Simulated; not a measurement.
# How BiAs (hypothetical, Fm-3m) expands on warming, part 3 of 4

Wanted: α(T), C_P(T) and B(T) of BiAs (hypothetical) in the quasi-harmonic approximation. The crystal structure is hypothetical: it was made by swapping elements on a known structure type.

DFT PBEsol, scalar-relativistic, plane waves, PAW.

So far. Step 5 (Relaxing to small residual forces and stress): The residual pressure is -1.6e-4 GPa, small enough for phonons. Step 6 (A run with changed settings: basis.xc_grid = 1): The run ends at a pressure of 0.00 GPa. The relaxed cell has a = 5.943 Å (conventional setting).

## (8) The quasi-harmonic study, q-mesh 2×2×2

The study relaxes the crystal at several strains, solves the phonons on some of them and minimises the free energy at each temperature (static energy, vibrations, the electrons in a metal, and PV under a set pressure); the q-mesh sets how far the force constants reach.

The input, input.yaml:

```yaml
crystal:
  lattice:
    - [2.1010823625, 1.2130604676, 3.4310482122]
    - [-2.1010823625, 1.2130604676, 3.4310482122]
    - [0.0, -2.4261209352, 3.4310482122]
  atoms:
    - { symbol: Bi, position: [0.5, 0.5, 0.5] }
    - { symbol: As, position: [0.0, 0.0, 0.0] }
kpoints:
  mp_grid: { grid: [12, 12, 12] }
hamiltonian:
  xc: pbesol
scf:
  occupations: { method: gaussian, width: 0.01 }
output:
  eigenvalues: true
phonons:
  method: dfpt
  qmesh: [2, 2, 2]
  temperatures: { t_max: 800.0, t_step: 50 }
  thermal_expansion: {}
```

Started as:

```console
$ dft run input.yaml --threads 4 --pin off --max-ram 8192MiB --backend cpu --events-out ev --progress --plain --runs-dir out
```

Numbers of over 12 decimals in the logs are rounded to 6 here.

The program printed:

```text
Warning: crystal.lattice, of which some number shows no typed digit to judge by, misses the space group found at crystal.symmetry.tolerance 1.0e-5 by more than rounding, which is why this is a warning: the operation that it misses by the most changes a squared length by the fraction 2.70e-6, and from 1e-6 on that is taken for a strain and not for rounding. The run uses the lattice that is a stretch of the typed one, with no rotation, onto the one that keeps every operation to a double's rounding (on a very oblique basis the stretch itself rounds by more); the deck's lattice vector that moved farthest moved by 3.48e-6 Å. [rest of the remark cut]
The last accepted step is kept in <dir> (removed where the run ends without a failure and the disk answers)
Engine: dft, aarch64-unknown-linux-gnu
Pseudopotentials: kind: paw
Pseudopotential: Bi, paw, valence charge 15, recommended cutoff 420 eV (normal), Bi.paw
Pseudopotential: As, paw, valence charge 15, recommended cutoff 420 eV (normal), As.paw
Functional definition: PBEsol
  exchange = pbesol_x
  correlation = pbesol_c
Crystal: 2 atoms, lattice volume = 52.469 Å³
Basis set: ecut = 487.2 eV, 1243 PW (Γ), exchange–correlation on 64×64×64 points (8 copies of the dense FFT grid, shifted against one another)
Bands: 19, of which v1, the nominal top of the filled ones, is band 15 counted from 1 (14 counted from 0)
Symmetry: 48 space group operations
Space group: Fm-3m (ITA 225), of the structure as read, at distance tolerance 3.7e-5 Å
k-points: 72 of 1728
Non-local potential: Bi, projectors of the file, l = 0: 2, l = 1: 2, l = 2: 2, l = 3: 2
Non-local potential: As, projectors of the file, l = 0: 2, l = 1: 2, l = 2: 3, l = 3: 1
PAW form: soft (Blöchl's): semilocal exchange-correlation on the pseudo side does not see the compensation charge
PAW frozen core: Bi, regenerated for the run's functional, and the local potential with it (the file was generated under x = pbe(κ = 0.804, μ = 0.219515), c = pbe(β = 0.066725))
PAW frozen core: As, regenerated for the run's functional, and the local potential with it (the file was generated under x = pbe(κ = 0.804, μ = 0.219515), c = pbe(β = 0.066725))
PAW one-centre angular grid: Bi, 590 points (default); XC on 64 Gauss nodes
PAW one-centre angular grid: As, 590 points (default); XC on 64 Gauss nodes
Initial density: superposition of atomic densities (neutral atoms: chi_scale 0, normalization atom), corrected by the library's trained network
Initial wavefunctions: pseudopotential atomic-orbital guess
Functional: x = pbesol(κ = 0.804, μ = 0.123457), c = pbesol(β = 0.046)
SCF iter   1: F=—  HF=-17055.015575 eV  |F-HF|=—  |Δ(HF+E_count)|=         —  Δρ=1.15e-3  dr2=5.20e-4  ethr=1.77e-3  ⟨swp⟩=6.5  Hψ=6382  notcnv=0
[...]
E_hartree    = 1397.511292
  E_xc         = -229.484891
  E_vxc        = -223.988676  (∫ρ·V_xc dr)
  E_paw        = -12302.056841  (= ΣΔE_a)
  E_vpaw       = -55.621689  (= ΣTr[D̂ρ^β])
  E_aug_tail   = -0.000382  (compensation charges beyond the density's cutoff)
  E_ewald      = -3093.722264
  E_core_change = 1.056181  (= ΣΔE_core)
  E_smearing   = -0.000000  (= −TS)
  E_closure    = 0.000000  (closes the sum)
  Σ components = -17055.014505   (vs F -17055.014505, Δ=0.00e0)
--- Forces (eV/Å), atoms counted from 1 ---
  atom   1  Bi     0.00000000    -0.00000000    -0.00000000
  atom   2  As     0.00000000     0.00000000    -0.00000000
  max |Σ_I F_I| component: 6.52e-29 eV/Å
--- Stress (GPa, compression-positive) ---
       -0.002738      -0.000000      -0.000000
       -0.000000      -0.002738      -0.000000
       -0.000000      -0.000000      -0.002738
  P = ⅓ Tr σ = -0.0027 GPa (-0.027 kbar)
--- Band table (eV; the first three rows and the last of 72) ---
  k-point 0: bands = [... 11 lower, 4.6709, 9.3513, 9.3513, 9.3513, 14.7778, 14.7778, 14.7778, 16.7164]
  k-point 1: bands = [... 11 lower, 4.3949, 9.3723, 9.3723, 9.4835, 14.3455, 14.4209, 14.4209, 16.5246]
  k-point 2: bands = [... 11 lower, 3.6876, 9.4413, 9.4413, 9.7686, 13.4965, 13.6447, 13.6447, 16.4654]
  k-point 71: bands = [... 11 lower, 0.6977, 5.9918, 5.9918, 10.8712, 11.6237, 16.3638, 16.3638, 18.0461]
── thermal expansion: 3 new cells, 3 in all ──
thermal expansion: relaxation of cell 2
thermal expansion: relaxation of cell 3
── thermal expansion: 2 new cells, 5 in all ──
thermal expansion: relaxation of cell 4
thermal expansion: lower-state search of cell 4
thermal expansion: electrons of cell 4
thermal expansion: phonons of cell 4
WARN: thermal expansion, phonons of cell 4: eigensolver did not converge (k=6): 1 band(s) unlocked after 20 sweeps at ethr=1.00e-12 eV (lowest unlocked band 18, counted from 0; max residual 1.42e-5 eV among the unlocked bands, 1.42e-5 eV over every band)
WARN: thermal expansion: eigensolver_not_converged in the phonons of 1 cell: 4
WARN: thermal expansion: phonon_interpolation_lacks_dipole_term in the phonons of 1 cell: 4
WARN: thermal expansion: vibrations_at_or_below_zero in the phonons of 1 cell: 4
this run last wrote the structure of step 1 to <dir>
--- Relaxed structure (1 steps of the walk, 1 accepted, 0 SCFs on fresh bases) ---
  F+E_penalty+E_count = -17055.01450524 eV   max|allowed force component| = 3.261e-29 eV/Å
  atoms:
    - { symbol: Bi, position: [0.5, 0.5, 0.5] }
    - { symbol: As, position: [0.0, 0.0, 0.0] }
--- Thermal expansion: 5 cells in 2 rounds, 0 GPa ---
  no lower state was reached at cell 4
  not told: vibrations stand at or below zero in cell 4 (0.375 modes a cell, the lowest at -128.5 cm⁻¹): the crystal is at no minimum there, or its k-points are too few: type the crystal that it becomes, another pressure, or a denser kpoints.mp_grid, in a new run
  eigensolver_not_converged in the phonons of 1 cell: 4
  phonon_interpolation_lacks_dipole_term in the phonons of 1 cell: 4
  vibrations_at_or_below_zero in the phonons of 1 cell: 4
Error: vibrations stand at or below zero in cell 4 (0.375 modes a cell, the lowest at -128.5 cm⁻¹): the crystal is at no minimum there, or its k-points are too few: type the crystal that it becomes, another pressure, or a denser kpoints.mp_grid, in a new run
[key lines of the parts left out:]
SCF converged after 7 iterations
Free energy (F): -17055.014505 eV
Fermi energy:    10.962216 eV
```

Wall time 2.3 min (4 threads of Arm Neoverse V2, shared host); peak memory 1.7 GiB.

The run ended with an error.

The program's message: “vibrations stand at or below zero in cell 4 (0.375 modes a cell, the lowest at -128.5 cm⁻¹): the crystal is at no minimum there, or its k-points are too few: type the crystal that it becomes, another …”

## (9) Phonons on strained cells, q-mesh 4×4×4

Thermal expansion follows from how the free energy of the vibrations (and of the electrons in a metal) changes with strain, so the program makes strained cells, their phonons and a fit in one run.

input.yaml: that of step 8 with these lines changed.

```diff
@@ -18,3 +18,3 @@
   method: dfpt
-  qmesh: [2, 2, 2]
+  qmesh: [4, 4, 4]
   temperatures: { t_max: 800.0, t_step: 50 }
```

The program printed:

```text
Warning: crystal.lattice, of which some number shows no typed digit to judge by, misses the space group found at crystal.symmetry.tolerance 1.0e-5 by more than rounding, which is why this is a warning: the operation that it misses by the most changes a squared length by the fraction 2.70e-6, and from 1e-6 on that is taken for a strain and not for rounding. The run uses the lattice that is a stretch of the typed one, with no rotation, onto the one that keeps every operation to a double's rounding (on a very oblique basis the stretch itself rounds by more); the deck's lattice vector that moved farthest moved by 3.48e-6 Å. [rest of the remark cut]
The last accepted step is kept in <dir> (removed where the run ends without a failure and the disk answers)
Engine: dft, aarch64-unknown-linux-gnu
Pseudopotentials: kind: paw
Pseudopotential: Bi, paw, valence charge 15, recommended cutoff 420 eV (normal), Bi.paw
Pseudopotential: As, paw, valence charge 15, recommended cutoff 420 eV (normal), As.paw
Functional definition: PBEsol
  exchange = pbesol_x
  correlation = pbesol_c
Crystal: 2 atoms, lattice volume = 52.469 Å³
Basis set: ecut = 487.2 eV, 1243 PW (Γ), exchange–correlation on 64×64×64 points (8 copies of the dense FFT grid, shifted against one another)
Bands: 19, of which v1, the nominal top of the filled ones, is band 15 counted from 1 (14 counted from 0)
Symmetry: 48 space group operations
Space group: Fm-3m (ITA 225), of the structure as read, at distance tolerance 3.7e-5 Å
k-points: 72 of 1728
Non-local potential: Bi, projectors of the file, l = 0: 2, l = 1: 2, l = 2: 2, l = 3: 2
Non-local potential: As, projectors of the file, l = 0: 2, l = 1: 2, l = 2: 3, l = 3: 1
PAW form: soft (Blöchl's): semilocal exchange-correlation on the pseudo side does not see the compensation charge
PAW frozen core: Bi, regenerated for the run's functional, and the local potential with it (the file was generated under x = pbe(κ = 0.804, μ = 0.219515), c = pbe(β = 0.066725))
PAW frozen core: As, regenerated for the run's functional, and the local potential with it (the file was generated under x = pbe(κ = 0.804, μ = 0.219515), c = pbe(β = 0.066725))
PAW one-centre angular grid: Bi, 590 points (default); XC on 64 Gauss nodes
PAW one-centre angular grid: As, 590 points (default); XC on 64 Gauss nodes
Initial density: superposition of atomic densities (neutral atoms: chi_scale 0, normalization atom), corrected by the library's trained network
Initial wavefunctions: pseudopotential atomic-orbital guess
Functional: x = pbesol(κ = 0.804, μ = 0.123457), c = pbesol(β = 0.046)
SCF iter   1: F=—  HF=-17055.015575 eV  |F-HF|=—  |Δ(HF+E_count)|=         —  Δρ=1.15e-3  dr2=5.20e-4  ethr=1.77e-3  ⟨swp⟩=6.5  Hψ=6382  notcnv=0
[...]
E_hartree    = 1397.511292
  E_xc         = -229.484891
  E_vxc        = -223.988676  (∫ρ·V_xc dr)
  E_paw        = -12302.056841  (= ΣΔE_a)
  E_vpaw       = -55.621689  (= ΣTr[D̂ρ^β])
  E_aug_tail   = -0.000382  (compensation charges beyond the density's cutoff)
  E_ewald      = -3093.722264
  E_core_change = 1.056181  (= ΣΔE_core)
  E_smearing   = -0.000000  (= −TS)
  E_closure    = 0.000000  (closes the sum)
  Σ components = -17055.014505   (vs F -17055.014505, Δ=0.00e0)
--- Forces (eV/Å), atoms counted from 1 ---
  atom   1  Bi     0.00000000    -0.00000000    -0.00000000
  atom   2  As     0.00000000     0.00000000    -0.00000000
  max |Σ_I F_I| component: 6.52e-29 eV/Å
--- Stress (GPa, compression-positive) ---
       -0.002738      -0.000000      -0.000000
       -0.000000      -0.002738      -0.000000
       -0.000000      -0.000000      -0.002738
  P = ⅓ Tr σ = -0.0027 GPa (-0.027 kbar)
--- Band table (eV; the first three rows and the last of 72) ---
  k-point 0: bands = [... 11 lower, 4.6709, 9.3513, 9.3513, 9.3513, 14.7778, 14.7778, 14.7778, 16.7164]
  k-point 1: bands = [... 11 lower, 4.3949, 9.3723, 9.3723, 9.4835, 14.3455, 14.4209, 14.4209, 16.5246]
  k-point 2: bands = [... 11 lower, 3.6876, 9.4413, 9.4413, 9.7686, 13.4965, 13.6447, 13.6447, 16.4654]
  k-point 71: bands = [... 11 lower, 0.6977, 5.9918, 5.9918, 10.8712, 11.6237, 16.3638, 16.3638, 18.0461]
── thermal expansion: 3 new cells, 3 in all ──
thermal expansion: relaxation of cell 2
thermal expansion: relaxation of cell 3
── thermal expansion: 2 new cells, 5 in all ──
thermal expansion: relaxation of cell 4
thermal expansion: lower-state search of cell 4
thermal expansion: electrons of cell 4
thermal expansion: phonons of cell 4
WARN: thermal expansion, phonons of cell 4: eigensolver did not converge (k=6): 1 band(s) unlocked after 20 sweeps at ethr=1.00e-12 eV (lowest unlocked band 18, counted from 0; max residual 1.42e-5 eV among the unlocked bands, 1.42e-5 eV over every band)
WARN: thermal expansion: eigensolver_not_converged in the phonons of 1 cell: 4
WARN: thermal expansion: phonon_interpolation_lacks_dipole_term in the phonons of 1 cell: 4
WARN: thermal expansion: vibrations_at_or_below_zero in the phonons of 1 cell: 4
this run last wrote the structure of step 1 to <dir>
--- Relaxed structure (1 steps of the walk, 1 accepted, 0 SCFs on fresh bases) ---
  F+E_penalty+E_count = -17055.01450524 eV   max|allowed force component| = 3.261e-29 eV/Å
  atoms:
    - { symbol: Bi, position: [0.5, 0.5, 0.5] }
    - { symbol: As, position: [0.0, 0.0, 0.0] }
--- Thermal expansion: 5 cells in 2 rounds, 0 GPa ---
  no lower state was reached at cell 4
  not told: vibrations stand at or below zero in cell 4 (0.047 modes a cell, the lowest at -128.5 cm⁻¹): the crystal is at no minimum there, or its k-points are too few: type the crystal that it becomes, another pressure, or a denser kpoints.mp_grid, in a new run
  eigensolver_not_converged in the phonons of 1 cell: 4
  phonon_interpolation_lacks_dipole_term in the phonons of 1 cell: 4
  vibrations_at_or_below_zero in the phonons of 1 cell: 4
Error: vibrations stand at or below zero in cell 4 (0.047 modes a cell, the lowest at -128.5 cm⁻¹): the crystal is at no minimum there, or its k-points are too few: type the crystal that it becomes, another pressure, or a denser kpoints.mp_grid, in a new run
[key lines of the parts left out:]
SCF converged after 7 iterations
Free energy (F): -17055.014505 eV
Fermi energy:    10.962216 eV
```

Elapsed: 13 min, on 4 threads; peak memory 4.9 GiB.

The run ended with an error.

The program's message: “vibrations stand at or below zero in cell 4 (0.047 modes a cell, the lowest at -128.5 cm⁻¹): the crystal is at no minimum there, or its k-points are too few: type the crystal that it becomes, another …”

(Part 3 of 4 ends here.)

[Logs are printed without paths, hosts, clocks, repeated set-up lines and the standing remarks that a program may print on its own settings, such as how far it seeks lower states.]

[Hosts, paths, dates, database ids (printed as entryN), source tags and the programs' standing remarks are cut or masked in the printed files.]

[A step with changed settings may run another functional than the one named; its input shows which.]
